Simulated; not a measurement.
# 1T-VO2 monolayer in a perpendicular field, part 2 of 2

Aim: how the 1T-VO2 monolayer screens a field along its normal, and what the field does to its bands. A positive field points along +c.

Plane-wave DFT, PBE+U-D3(BJ), built-in PAW.

So far, gap, the smaller of path and mesh (eV): 0.476 in steps 3, 4, 5, 6 and 7.

## 8. Response, atoms held (continued)

Local field over the applied field, running mean. From the potentials at -0.1 and 0.1 V/Å; running mean over 2.5 Å. Local field over applied field against z:

z (Å), local field over applied field and a bar from the least value:
```
      4.5      1.000 ##############################
      5.0      1.000 ##############################
      5.5      0.998 ##############################
      6.0      0.993 ##############################
      6.5      0.976 #############################
      7.0      0.925 ###########################
      7.5      0.814 #######################
      8.0      0.657 ##################
      8.5      0.481 ############
      9.0      0.313 ######
      9.5      0.186 #
     10.0      0.146 
     10.5      0.202 ##
     11.0      0.340 #######
     11.5      0.511 #############
     12.0      0.685 ###################
     12.5      0.837 ########################
     13.0      0.938 ############################
     13.5      0.981 #############################
     14.0      0.995 ##############################
     14.5      0.999 ##############################
     15.0      1.000 ##############################
     15.5      1.000 ##############################
```

Electrons, planar mean, per unit field. Table of induced electron density by z:

z (Å), induced electron density (e/Å³ per V/Å) and a bar from the least value:
```
      4.5    0.00000 ###############
      5.0    0.00000 ###############
      5.5    0.00001 ###############
      6.0    0.00002 ###############
      6.5    0.00009 ################
      7.0    0.00032 #################
      7.5    0.00104 ###################
      8.0    0.00277 ##########################
      8.5    0.00379 ##############################
      9.0    0.00135 #####################
      9.5    0.00062 ##################
     10.0   -0.00001 ###############
     10.5   -0.00096 ############
     11.0   -0.00153 #########
     11.5   -0.00399 
     12.0   -0.00242 ######
     12.5   -0.00087 ############
     13.0   -0.00026 ##############
     13.5   -0.00007 ###############
     14.0   -0.00002 ###############
     14.5    0.00000 ###############
     15.0    0.00000 ###############
     15.5    0.00000 ###############
```

By hand: between -0.1 and 0.1 V/Å the dipole changes by 0.02495 e·Å, a slope of 0.1248 e·Å²/V. A perfect conductor of thickness t has p = ε₀AEt, so t = 180.95 × 0.1248 / 7.494 = 3.01 Å (e/ε₀ = 180.95 V·Å, A in Å²).

The induced dipole is that of a conductor 3.01 Å thick.

## 9. A changed input: efield.amplitude = -0.2

This step: plane-wave DFT, PBE+U-D3(BJ), built-in PAW.

A run with a changed input: it repeats the earlier run at 0.1 V/Å with efield.amplitude from 0.1 to -0.2.

input.yaml reads:

```yaml
crystal:
  lattice:
    - [3.0324001644, -8.52e-08, 0.0]
    - [-1.516200156, 2.4712862625, 0.0]
    - [0.0, 0.0, 19.9169997352]
  atoms:
    - { symbol: O, position: [0.6758340145, 0.3516680117, 0.4518752884], spin: -0.04 }
    - { symbol: V, position: [0.0, 0.0, 0.5], spin: 0.82 }
    - { symbol: O, position: [0.3241659855, 0.6483319883, 0.5481247116], spin: -0.04 }
magnetization:
  spin_polarized: true
kpoints:
  mp_grid: { grid: [18, 18, 1] }
  band_path:
    path: [[0, 0, 0], [0.5, 0, 0], [0.33333333, 0.33333333, 0], [0, 0, 0]]
    npoints: 16
hamiltonian:
  xc: pbe
  dispersion: d3bj
  hubbard: { sites: [{ species: V, l: d, u_eff: 2.0 }] }
scf:
  occupations: { method: fermi_dirac, width: 0.02585 }
  convergence: { dr2_threshold: 1.0e-10 }
efield:
  axis: 3
  dipole_correction: true
  ramp_position: 0.97
  ramp_width: 0.06
  amplitude: -0.2
output:
  write_potential: true
  write_density: true
  volumetric_format: npy
```

Started as:

```console
> dft run input.yaml --threads 2 --pin off --max-ram 3072MiB --backend cpu --events-out ev --progress --plain --runs-dir out
```

Elapsed: 4.9 min, on 2 threads of Arm Neoverse N1, shared host; peak memory 1.9 GiB.

Numbers from this step:

- site moments: -0.04008, 0.8181, -0.03821 μB
- dipole along the normal: -0.02495 e·Å

Deep bands are left out, so band numbers here count from the lowest band kept and differ from the log's. Electronic bands along the path, in eV, zero at the Fermi level of the run, which the smearing sets inside the gap; # counts the bands kept:

```
      point  up #6  up #7  up #8  up #9  down #5  down #6  down #7  down #8
          Γ  -1.71  -1.06   0.21   1.56    -1.88    -1.76     0.93     1.59
    halfway  -1.64  -0.27   0.72   1.44    -2.50    -1.69     1.37     2.04
  (1/2,0,0)  -2.26  -0.92   0.72   1.24    -2.86    -2.32     1.39     2.04
    halfway  -2.40  -0.91   0.96   1.37    -3.12    -2.39     1.63     2.07
(1/3,1/3,0)  -2.77  -0.97   1.16   1.45    -3.02    -2.78     1.67     2.12
    halfway  -1.68  -0.38   1.13   1.44    -3.21    -1.71     1.76     2.16
          Γ  -1.71  -1.06   0.21   1.56    -1.88    -1.76     0.93     1.59
```

```
                     quantity  this run  earlier run  difference
dipole along the normal (e·Å)  -0.02495      0.01248      -0.037
      gap along the path (eV)    0.4863       0.4862      1.0e-4
            total moment (μB)    1.0000       1.0000    -3.6e-15
```

The applied field differs, and the slope found earlier predicts a dipole of -0.0250 e·Å; this run gives -0.0250 e·Å, in line with it.

## 10. A changed input

Another changed input: it repeats the earlier run at 0.1 V/Å with basis.ecutwfc to 450 eV.

Edit input.yaml of step 9 so:

```diff
@@ -28,3 +28,3 @@
   ramp_width: 0.06
-  amplitude: -0.2
+  amplitude: 0.1
 output:
@@ -33 +33,3 @@
   volumetric_format: npy
+basis:
+  ecutwfc: "450 eV"
```

It took 4.7 min on 2 threads; peak memory 2 GiB.

The run was cut off at its time limit.

## 11. Results

```
gap without field                          : 0.476 eV
ionisation energy, upper face              : 7.11 eV
electron affinity, upper face              : 6.62 eV
equivalent conductor thickness, atoms held : 3.01 Å
```

**Reading.** The induced dipole equals that of a perfect conductor 3.01 Å thick, while the outer atoms lie 1.92 Å apart; an out-of-plane ε follows only once a thickness t is chosen, by 1 − 1/ε = 3.01 Å / t. The gap stays within 0.01 eV of 0.48 eV over the fields run, up to 0.5 V/Å in size. Semilocal functionals give gaps that are too small, and excitons are not included. The magnetic order is the one reached from the typed start; other orders were not compared.

[Logs are printed without paths, hosts, clocks, repeated set-up lines and the standing remarks that a program may print on its own settings, such as how far it seeks lower states.]

[Hosts, paths, dates, database ids (printed as entryN), source tags and the programs' standing remarks are cut or masked in the printed files.]

[Maps of the electrostatic potential energy from the program leave out the sawtooth potential of an applied field or a dipole correction, so their vacuum need not be flat; planar profiles and work functions include it.]
